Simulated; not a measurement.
# 3-layer 2H-WSSe (2H stacking) in a perpendicular field

Aim: how the 3-layer 2H-WSSe (2H stacking) screens a field along its normal, and what the field does to its bands. A positive field points along +c.

Program: an electronic-structure code. Level of theory: plane-wave DFT, PBE-D3(BJ), built-in PAW. Results are calculated unless marked as measured.

### 1. The starting structure

The cell holds 9 atoms: 3 Se, 3 W and 3 S. Cell: a = 3.250 Å, b = 3.250 Å, c = 64.814 Å, α = 90.0°, β = 90.0°, γ = 120.0°. Regions: layer 1: 2H-WSSe, 3 atoms (1 Se, 1 W and 1 S); layer 2: 2H-WSSe, 3 atoms (1 Se, 1 W and 1 S); layer 3: 2H-WSSe, 3 atoms (1 Se, 1 W and 1 S). Vacuum lies along c.

### 2. Relaxing the slab

The starting cell is a guess, so the in-plane lattice and the atoms are relaxed first, with the slab cut off from its images along the normal.

input.yaml reads:

```yaml
crystal:
  lattice:
    - [3.25, 0.0, 0.0]
    - [-1.625, 2.8145825623, 0.0]
    - [0.0, 0.0, 64.8144384241]
  atoms:
    - { symbol: Se, position: [0.3333333333, 0.6666666667, 0.3695164316] }
    - { symbol: W, position: [0.0, 0.0, 0.3989962817] }
    - { symbol: S, position: [0.3333333333, 0.6666666667, 0.4251338664] }
    - { symbol: Se, position: [0.0, 0.0, 0.4721912825] }
    - { symbol: W, position: [0.3333333333, 0.6666666667, 0.5016711327] }
    - { symbol: S, position: [0.0, 0.0, 0.5278087175] }
    - { symbol: Se, position: [0.3333333333, 0.6666666667, 0.5748661336] }
    - { symbol: W, position: [0.0, 0.0, 0.6043459838] }
    - { symbol: S, position: [0.3333333333, 0.6666666667, 0.6304835684] }
  periodic: [true, true, false]
kpoints:
  mp_grid: { grid: [12, 12, 1] }
hamiltonian:
  xc: pbe
  dispersion: d3bj
scf:
  occupations: { method: fermi_dirac, width: 0.05 }
  convergence: { dr2_threshold: 1.0e-09 }
relax:
  f_tol: 0.004
  max_steps: 90
  cell: {}
output:
  write_potential: true
  write_density: true
  volumetric_format: npy
```

Command:

```bash
$ dft run input.yaml --threads 4 --pin off --max-ram 8192MiB --backend cpu --events-out ev --progress --plain --runs-dir out
```

Numbers of over 12 decimals in the logs are rounded to 6 here.

The log of the run:

```text
Warning: relax.cell: scf.convergence.dr2_threshold = 1e-9 eV is looser than the 1.24242981406e-10 eV advised for a relaxation that steers and ends on the stress (1e-10 eV for each atom of the cell: 9, times the square of relax.cell.stress_2d_tol = 0.05 N/m over 26.9 Å (the atoms' height at the walk's start and 5 Å past either face), 1.858e-2 GPa, over a crystal's default 0.05). What an SCF threshold leaves in a stress goes as its square root, and in the free energy as the threshold itself, and one threshold admits the most on a small cell: [figures from the program's tests cut] Set scf.convergence.dr2_threshold to 1.24242981406e-10 eV or tighter. [rest of the remark cut]
Engine: dft, x86_64-unknown-linux-gnu
Pseudopotentials: kind: paw
Pseudopotential: Se, paw, valence charge 16, recommended cutoff 420 eV (normal), Se.paw
Pseudopotential: W, paw, valence charge 14, recommended cutoff 420 eV (normal), W.paw
Pseudopotential: S, paw, valence charge 6, recommended cutoff 420 eV (normal), S.paw
Functional definition: PBE
  parameter kappa = 0.804
  parameter beta = 0.066725
  exchange = pbe_x(kappa = kappa, mu = beta*pi^2/3)
  correlation = pbe_c(beta = beta)
Crystal: 9 atoms, lattice volume = 592.883 Å³
Basis set: ecut = 420 eV, 11809 PW (Γ), exchange–correlation on 48×48×900 points (8 copies of the dense FFT grid, shifted against one another)
Bands: 65, of which v1, the nominal top of the filled ones, is band 54 counted from 1 (53 counted from 0)
Symmetry: 6 space group operations
Space group: P3m1 (ITA 156), of the structure as read, at distance tolerance 8.4e-5 Å
k-points: 19 of 144 (time reversal used)
Non-local potential: Se, projectors of the file, l = 0: 2, l = 1: 2, l = 2: 3, l = 3: 1
Non-local potential: W, projectors of the file, l = 0: 3, l = 1: 2, l = 2: 2, l = 3: 1
Non-local potential: S, projectors of the file, l = 0: 2, l = 1: 2, l = 2: 2
PAW form: soft (Blöchl's): semilocal exchange-correlation on the pseudo side does not see the compensation charge
PAW one-centre angular grid: Se, 590 points (default); XC on 64 Gauss nodes
PAW one-centre angular grid: W, 590 points (default); XC on 64 Gauss nodes
PAW one-centre angular grid: S, 110 points (default); XC on 64 Gauss nodes
Initial density: superposition of atomic densities (neutral atoms: chi_scale 0, normalization atom), corrected by the library's trained network
Initial wavefunctions: pseudopotential atomic-orbital guess
Functional: x = pbe(κ = 0.804, μ = 0.219515), c = pbe(β = 0.066725)
SCF iter   1: F=—  HF=-50275.962346 eV  |F-HF|=—  |Δ(HF+E_count)|=         —  Δρ=3.30e-3  dr2=2.61e-1  ethr=1.77e-3  ⟨swp⟩=11.1  Hψ=6530  notcnv=0
preconditioner: auto → Resta (q_TF=auto, 2.054 Å⁻¹)  ε∞=3.1  [insulator: Δε(μ)=0.520 eV  Ē_g=7.659 eV  σ=0.050 eV  W_gap=0.99  n_scr=42 (ndim 8)  ℏωp=11.2 eV  f_vac=0.684  D(μ)=0.01/eV (n_scr^D=0)  ε∞_Penn≈3.1  vacuum switching on, ρ_ref=4.3e-3 e/Å³]
SCF iter   2: F=—  HF=-50275.984701 eV  |F-HF|=—  |Δ(HF+E_count)|=   2.24e-2  Δρ=3.02e-3  dr2=5.35e-1  ethr=2.42e-4  ⟨swp⟩=4.2  Hψ=2421  notcnv=0  defer=57
SCF iter   3: F=—  HF=-50275.950108 eV  |F-HF|=—  |Δ(HF+E_count)|=   3.46e-2  Δρ=1.49e-3  dr2=1.21e-2  ethr=2.42e-4  ⟨swp⟩=3.9  Hψ=2249  notcnv=0  defer=49
SCF iter   4: F=—  HF=-50275.955428 eV  |F-HF|=—  |Δ(HF+E_count)|=   5.32e-3  Δρ=7.20e-4  dr2=2.19e-2  ethr=1.12e-5  ⟨swp⟩=3.5  Hψ=2686  notcnv=0  defer=34
SCF iter   5: F=—  HF=-50275.955644 eV  |F-HF|=—  |Δ(HF+E_count)|=   2.16e-4  Δρ=3.41e-4  dr2=3.52e-2  ethr=1.12e-5  ⟨swp⟩=2.6  Hψ=1606  notcnv=0  defer=34
SCF iter   6: F=—  HF=-50275.955127 eV  |F-HF|=—  |Δ(HF+E_count)|=   5.16e-4  Δρ=2.54e-4  dr2=5.20e-3  ethr=1.12e-5  ⟨swp⟩=2.7  Hψ=1622  notcnv=0  defer=33
SCF iter   7: F=—  HF=-50275.955103 eV  |F-HF|=—  |Δ(HF+E_count)|=   2.48e-5  Δρ=1.48e-4  dr2=4.01e-3  ethr=4.81e-6  ⟨swp⟩=1.9  Hψ=1646  notcnv=0  defer=30
SCF iter   8: F=—  HF=-50275.954950 eV  |F-HF|=—  |Δ(HF+E_count)|=   1.52e-4  Δρ=5.85e-5  dr2=1.09e-3  ethr=3.72e-6  ⟨swp⟩=1.6  Hψ=1270  notcnv=0  defer=30
SCF iter   9: F=—  HF=-50275.954909 eV  |F-HF|=—  |Δ(HF+E_count)|=   4.10e-5  Δρ=3.01e-5  dr2=7.16e-6  ethr=1.01e-6  ⟨swp⟩=2.1  Hψ=1453  notcnv=0  defer=30
SCF iter  10: F=—  HF=-50275.954675 eV  |F-HF|=—  |Δ(HF+E_count)|=   2.34e-4  Δρ=1.94e-5  dr2=6.85e-5  ethr=6.63e-9  ⟨swp⟩=3.5  Hψ=2756  notcnv=0  defer=30
SCF iter  11: F=—  HF=-50275.954673 eV  |F-HF|=—  |Δ(HF+E_count)|=   2.03e-6  Δρ=1.52e-5  dr2=9.74e-6  ethr=6.63e-9  ⟨swp⟩=2.9  Hψ=1970  notcnv=0  defer=30
SCF iter  12: F=—  HF=-50275.954673 eV  |F-HF|=—  |Δ(HF+E_count)|=   5.84e-7  Δρ=4.23e-6  dr2=9.15e-7  ethr=6.63e-9  ⟨swp⟩=2.7  Hψ=1696  notcnv=0  defer=30
SCF iter  13: F=—  HF=-50275.954673 eV  |F-HF|=—  |Δ(HF+E_count)|=   9.61e-8  Δρ=2.15e-6  dr2=1.70e-7  ethr=8.47e-10  ⟨swp⟩=3.0  Hψ=1910  notcnv=0  defer=30
SCF iter  14: F=—  HF=-50275.954673 eV  |F-HF|=—  |Δ(HF+E_count)|=   2.18e-8  Δρ=1.11e-6  dr2=7.48e-8  ethr=1.58e-10  ⟨swp⟩=2.9  Hψ=1759  notcnv=0  defer=30
SCF iter  15: F=—  HF=-50275.954673 eV  |F-HF|=—  |Δ(HF+E_count)|=   1.18e-8  Δρ=7.12e-7  dr2=1.55e-8  ethr=6.92e-11  ⟨swp⟩=2.5  Hψ=1555  notcnv=0  defer=30
SCF iter  16: F=—  HF=-50275.954673 eV  |F-HF|=—  |Δ(HF+E_count)|=   4.84e-9  Δρ=4.22e-7  dr2=6.19e-9  ethr=1.44e-11  ⟨swp⟩=2.3  Hψ=1805  notcnv=0  defer=30
SCF iter  17: F=—  HF=-50275.954673 eV  |F-HF|=—  |Δ(HF+E_count)|=   1.63e-9  Δρ=2.35e-7  dr2=1.20e-9  ethr=5.74e-12  ⟨swp⟩=2.8  Hψ=1832  notcnv=0  defer=30
SCF iter  18: F=-50275.954673 eV  HF=-50275.954673 eV  |F-HF|=1.75e-9  |Δ(HF+E_count)|=  7.28e-12  Δρ=9.53e-8  dr2=2.05e-10  ethr=1.00e-12  ⟨swp⟩=11.4  Hψ=8644  notcnv=0
SCF 1 converged in 18 iterations: F = -50275.954673 eV  dr2 = 2.05e-10
  greatest PAW one-centre occupation: 1.000 electrons in one spin orbital (limit 2), on the Se atom at site 6 (counted from 0), in its partial waves of l = 2
relax step   1: F+E_penalty+E_count = -50275.95467271 eV  Δ(F+E_penalty+E_count) = +0.000e0 eV  max|allowed force component| = 2.695e0 eV/Å  Δτ_max = 0.0000 Å  P = -20.223 N/m  Ω = 592.883 Å³  fix = [c, alpha, beta]  reactions: c -0.000 N/m  (18 SCF iters, accepted)
Crystal: 9 atoms, lattice volume = 582.062 Å³
Basis set: ecut = 420 eV, 11569 PW (Γ), exchange–correlation on 48×48×900 points (8 copies of the dense FFT grid, shifted against one another)
Initial density: handed on by an earlier stage of this run
Initial wavefunctions: those handed on with the density
iter 1 solved again at ethr=7.28e-4 eV; its pass at ethr=3.10e-3 eV (dr2=7.86e-1 eV) is discarded
[...]
SCF 3 converged in 19 iterations: F = -50277.548087 eV  dr2 = 1.07e-10
relax step   3: F+E_penalty+E_count = -50277.54808713 eV  Δ(F+E_penalty+E_count) = -8.232e-2 eV  max|allowed force component| = 1.102e-1 eV/Å  Δτ_max = 0.1941 Å  P = -0.277 N/m  Ω = 579.853 Å³  energy of the carried Pulay correction = +5.713e-4 eV  fix = [c, alpha, beta]  reactions: c -0.000 N/m  (19 SCF iters, accepted)
[...]
relax step   4: F+E_penalty+E_count = -50277.57393338 eV  Δ(F+E_penalty+E_count) = -2.585e-2 eV  max|allowed force component| = 7.896e-2 eV/Å  Δτ_max = 0.1920 Å  P = +0.259 N/m  Ω = 580.173 Å³  energy of the carried Pulay correction = +5.571e-4 eV  fix = [c, alpha, beta]  reactions: c +0.000 N/m  (18 SCF iters, accepted)
[...]
relax step   5: F+E_penalty+E_count = -50277.57542681 eV  Δ(F+E_penalty+E_count) = -1.493e-3 eV  max|allowed force component| = 2.355e-2 eV/Å  Δτ_max = 0.0842 Å  P = -0.165 N/m  Ω = 581.266 Å³  energy of the carried Pulay correction = +5.087e-4 eV  fix = [c, alpha, beta]  reactions: c -0.000 N/m  (16 SCF iters, accepted)
[...]
relax step   6: F+E_penalty+E_count = -50277.57563223 eV  Δ(F+E_penalty+E_count) = -2.054e-4 eV  max|allowed force component| = 5.412e-2 eV/Å  Δτ_max = 0.0317 Å  P = +0.197 N/m  Ω = 581.082 Å³  energy of the carried Pulay correction = +5.168e-4 eV  fix = [c, alpha, beta]  reactions: c +0.000 N/m  (15 SCF iters, accepted)
[...]
relax step   7: F+E_penalty+E_count = -50277.57591540 eV  Δ(F+E_penalty+E_count) = -2.832e-4 eV  max|allowed force component| = 3.044e-3 eV/Å  Δτ_max = 0.0038 Å  P = +0.016 N/m  Ω = 580.893 Å³  energy of the carried Pulay correction = +5.252e-4 eV  fix = [c, alpha, beta]  reactions: c +0.000 N/m  (12 SCF iters, accepted)
Initial wavefunctions: pseudopotential atomic-orbital guess (no wavefunctions were taken with the density)
iter 1 solved again at ethr=1.87e-7 eV; its pass at ethr=3.10e-3 eV (dr2=2.02e-4 eV) is discarded
SCF iter   1: F=—  HF=-50277.575500 eV  |F-HF|=—  |Δ(HF+E_count)|=         —  Δρ=1.80e-5  dr2=2.72e-7  ethr=1.87e-7  ⟨swp⟩=6.9  Hψ=13169  notcnv=0
preconditioner: auto → LDOS  [insulator: Δε(μ)=0.386 eV  Ē_g=8.422 eV  σ=0.050 eV  W_gap=0.95  n_scr=42 (ndim 8)  ℏωp=11.3 eV  f_vac=0.703  D(μ)=0.04/eV (n_scr^D=2)  ε∞_Penn≈2.8  β→1.0]
SCF iter   2: F=—  HF=-50277.575298 eV  |F-HF|=—  |Δ(HF+E_count)|=   2.01e-4  Δρ=2.08e-6  dr2=2.97e-8  ethr=2.52e-10  ⟨swp⟩=4.9  Hψ=3930  notcnv=0
SCF iter   3: F=—  HF=-50277.575298 eV  |F-HF|=—  |Δ(HF+E_count)|=   7.96e-9  Δρ=1.53e-6  dr2=6.32e-8  ethr=2.75e-11  ⟨swp⟩=3.3  Hψ=2825  notcnv=0
SCF iter   4: F=—  HF=-50277.575298 eV  |F-HF|=—  |Δ(HF+E_count)|=   8.80e-9  Δρ=9.79e-7  dr2=1.75e-8  ethr=2.75e-11  ⟨swp⟩=3.1  Hψ=2297  notcnv=0
SCF iter   5: F=—  HF=-50277.575298 eV  |F-HF|=—  |Δ(HF+E_count)|=   2.46e-9  Δρ=3.25e-7  dr2=1.49e-9  ethr=1.62e-11  ⟨swp⟩=2.7  Hψ=2192  notcnv=0
SCF iter   6: F=-50277.575298 eV  HF=-50277.575298 eV  |F-HF|=3.49e-10  |Δ(HF+E_count)|=  6.55e-10  Δρ=1.17e-7  dr2=2.95e-10  ethr=1.00e-12  ⟨swp⟩=18.0  Hψ=10863  notcnv=0
SCF 8 converged in 6 iterations: F = -50277.575298 eV  dr2 = 2.95e-10
relax step   8: F+E_penalty+E_count = -50277.57529826 eV  Δ(F+E_penalty+E_count) = +6.171e-4 eV  max|allowed force component| = 2.968e-3 eV/Å  Δτ_max = 0.0000 Å  P = +0.024 N/m  Ω = 580.893 Å³  fix = [c, alpha, beta]  reactions: c +0.000 N/m  stress off target by 2.39e-2 N/m on what of the cell is left free  SCF on the basis re-selected at this cell (its energy is not comparable with the rows above)  (6 SCF iters)
basis re-selected at this cell: Δ(F+E_penalty+E_count) = +6.171e-4 eV, ΔP = +0.008 N/m vs the last step (what re-selecting the basis moved, of the pressure what is left beyond the Pulay correction that the steps carried, after the strain that the cell walked since its last selection, with what the two solves' SCF thresholds leave and, on support functions, any second-order correction that the steps lacked; it is no m [...]
WARN: The output density's exchange-correlation potential varies sharply where the density is thin. Do not read a vacuum level from v_tot or v_xc, or from such a field of the output density. On a cell that repeats whose density bears no net charge and no dipole along the vacuum's axis use v_es (v_loc + v_h of the components); under efield.dipole_correction with no amplitude use v_es + v_field, which holds any externa [...]
SCF converged after 6 iterations
Free energy (F): -50277.575298 eV
Harris-Foulkes:  -50277.575298 eV  (|F-HF|=3.49e-10)
Internal energy: -50277.574730 eV  (E = F + TS)
E sigma→0 (E₀):  -50277.575014 eV
Entropy (-TS):   -0.000568 eV (-0.063 meV/atom)
Fermi energy:    -4.513855 eV
--- Per-component energies (eV) ---
  E_band       = -3427.373764
  E_kinetic    = 2034.933157
  E_local      = -1205942.794658  (includes V_loc(G=0)·N_el)
  E_nonlocal   = -1699.059311
  E_hartree    = 601596.118160
  E_xc         = -1408.597729
  E_vxc        = -1278.492712  (∫ρ·V_xc dr)
  E_paw        = -33222.813823  (= ΣΔE_a)
  E_vpaw       = 265.801839  (= ΣTr[D̂ρ^β])
  E_aug_tail   = -0.001985  (compensation charges beyond the density's cutoff)
  E_ewald      = 588368.329082
  E_disp       = -3.687623  (pairwise vdW)
  E_smearing   = -0.000568  (= −TS)
  E_closure    = -0.000000  (closes the sum)
  Σ components = -50277.575298   (vs F -50277.575298, Δ=0.00e0)
--- Forces (eV/Å), atoms counted from 1 ---
  atom   1  Se     0.00000000    -0.00000000     0.00223417
  atom   2  W     -0.00000000     0.00000000     0.00049210
  atom   3  S      0.00000000    -0.00000000    -0.00187400
  atom   4  Se    -0.00000000     0.00000000     0.00209548
  atom   5  W      0.00000000    -0.00000000     0.00039677
  atom   6  S     -0.00000000     0.00000000    -0.00296703
  atom   7  Se     0.00000000    -0.00000000     0.00185695
  atom   8  W     -0.00000000     0.00000000    -0.00025392
  atom   9  S      0.00000000    -0.00000000    -0.00197574
  max |Σ_I F_I| component: 4.77e-6 eV/Å
--- 2D stress c σ (N/m, compression-positive) ---
        0.023877       0.000000      -0.000000
        0.000000       0.023877      -0.000000
       -0.000000      -0.000000       0.000000
  P = ½ c Tr σ = 0.0239 N/m
--- Band table (eV; the first three rows and the last of 19) ---
  k-point 0: bands = [... 50 lower, -5.9749, -5.7859, -5.2478, -4.6694, -3.0694, -3.0694, -2.8042, -2.8042, ... 7 higher]
  k-point 1: bands = [... 50 lower, -6.1233, -5.7756, -5.3141, -4.8039, -3.2309, -3.1245, -3.0303, -2.7757, ... 7 higher]
  k-point 2: bands = [... 50 lower, -6.3685, -6.1082, -5.6487, -5.1535, -3.7988, -3.2700, -3.2561, -2.8626, ... 7 higher]
  k-point 18: bands = [... 50 lower, -7.1356, -6.0404, -5.4322, -4.7787, -4.1977, -3.5791, -3.1494, -2.9342, ... 7 higher]
  the weakly bound empty levels are not read free of the cell's end (no_gap_told)
--- Relaxed structure (7 steps of the walk, 7 accepted, 1 SCFs on fresh bases) ---
  F+E_penalty+E_count = -50277.57529826 eV   max|allowed force component| = 2.968e-3 eV/Å   (the final SCF, on the basis selected at the relaxed cell)
  cell:  # Å, volume = 580.8929 Å³
    - [3.216969, -2.4448060241098715e-18, 0]
    - [-1.608484, 2.785977, 0]
    - [0, 0, 64.8144384241]
  atoms:
    - { symbol: Se, position: [0.333333, 0.666667, 0.378688] }
    - { symbol: W, position: [-9.178955832061473e-18, -2.17018904013385e-17, 0.405215] }
    - { symbol: S, position: [0.333333, 0.666667, 0.429007] }
    - { symbol: Se, position: [-4.101638386874144e-18, -2.17018904013385e-17, 0.474970] }
    - { symbol: W, position: [0.333333, 0.666667, 0.501469] }
    - { symbol: S, position: [3.774629423958137e-18, -2.17018904013385e-17, 0.525252] }
    - { symbol: Se, position: [0.333333, 0.666667, 0.571190] }
    - { symbol: W, position: [9.806510055249284e-18, -2.17018904013385e-17, 0.597702] }
    - { symbol: S, position: [0.333333, 0.666667, 0.621521] }
```

It took 19 min on 4 threads of Intel Xeon at 2.50GHz (Skylake/Cascade Lake), shared host; peak memory 1.6 GiB; 41 min of CPU time.

Step by step:

```
step  energy less that of the first step (eV)  largest force component (eV/Å)  volume (Å³)
   1                                   0.0000                          2.6954       592.88
   2                                  -1.5111                          0.9623       582.06
   3                                  -1.5934                          0.1102       579.85
   4                                  -1.6193                          0.0790       580.17
   5                                  -1.6208                          0.0235       581.27
   6                                  -1.6210                          0.0541       581.08
   7                                  -1.6212                          0.0030       580.89
  8*                                  -1.6206                          0.0030       580.89
```

Relaxation steps marked * repeat the geometry before them on a plane-wave basis chosen anew for their cell, so energy and pressure can jump there.

The run keeps the 6 symmetry operations that it works with, so distortions that break them were not tested.

```
cell as run  before  after  change
      a (Å)   3.250  3.217  -1.0 %
      b (Å)   3.250  3.217  -1.0 %
```

The atoms that moved most (Å, along periodic axes as changes of fractional coordinates times the final cell, across vacuum about the mean position):

```
atom     dx     dy      dz  length
 Se1  0.000  0.000   0.594   0.594
  S9  0.000  0.000  -0.581   0.581
  W8  0.000  0.000  -0.431   0.431
  W2  0.000  0.000   0.403   0.403
  S3  0.000  0.000   0.251   0.251
 Se7  0.000  0.000  -0.238   0.238
 Se4  0.000  0.000   0.180   0.180
  S6  0.000  0.000  -0.166   0.166
```

This step gave:

```
energy at zero smearing : -50277.5750 eV
```

The lattice constant a goes from 3.250 to 3.217 Å.

(Part 1 of 3 ends here.)

[Logs are printed without paths, hosts, clocks, repeated set-up lines and the standing remarks that a program may print on its own settings, such as how far it seeks lower states.]

[Hosts, paths, dates, database ids (printed as entryN), source tags and the programs' standing remarks are cut or masked in the printed files.]

[Maps of the electrostatic potential energy from the program leave out the sawtooth potential of an applied field or a dipole correction, so their vacuum need not be flat; planar profiles and work functions include it.]
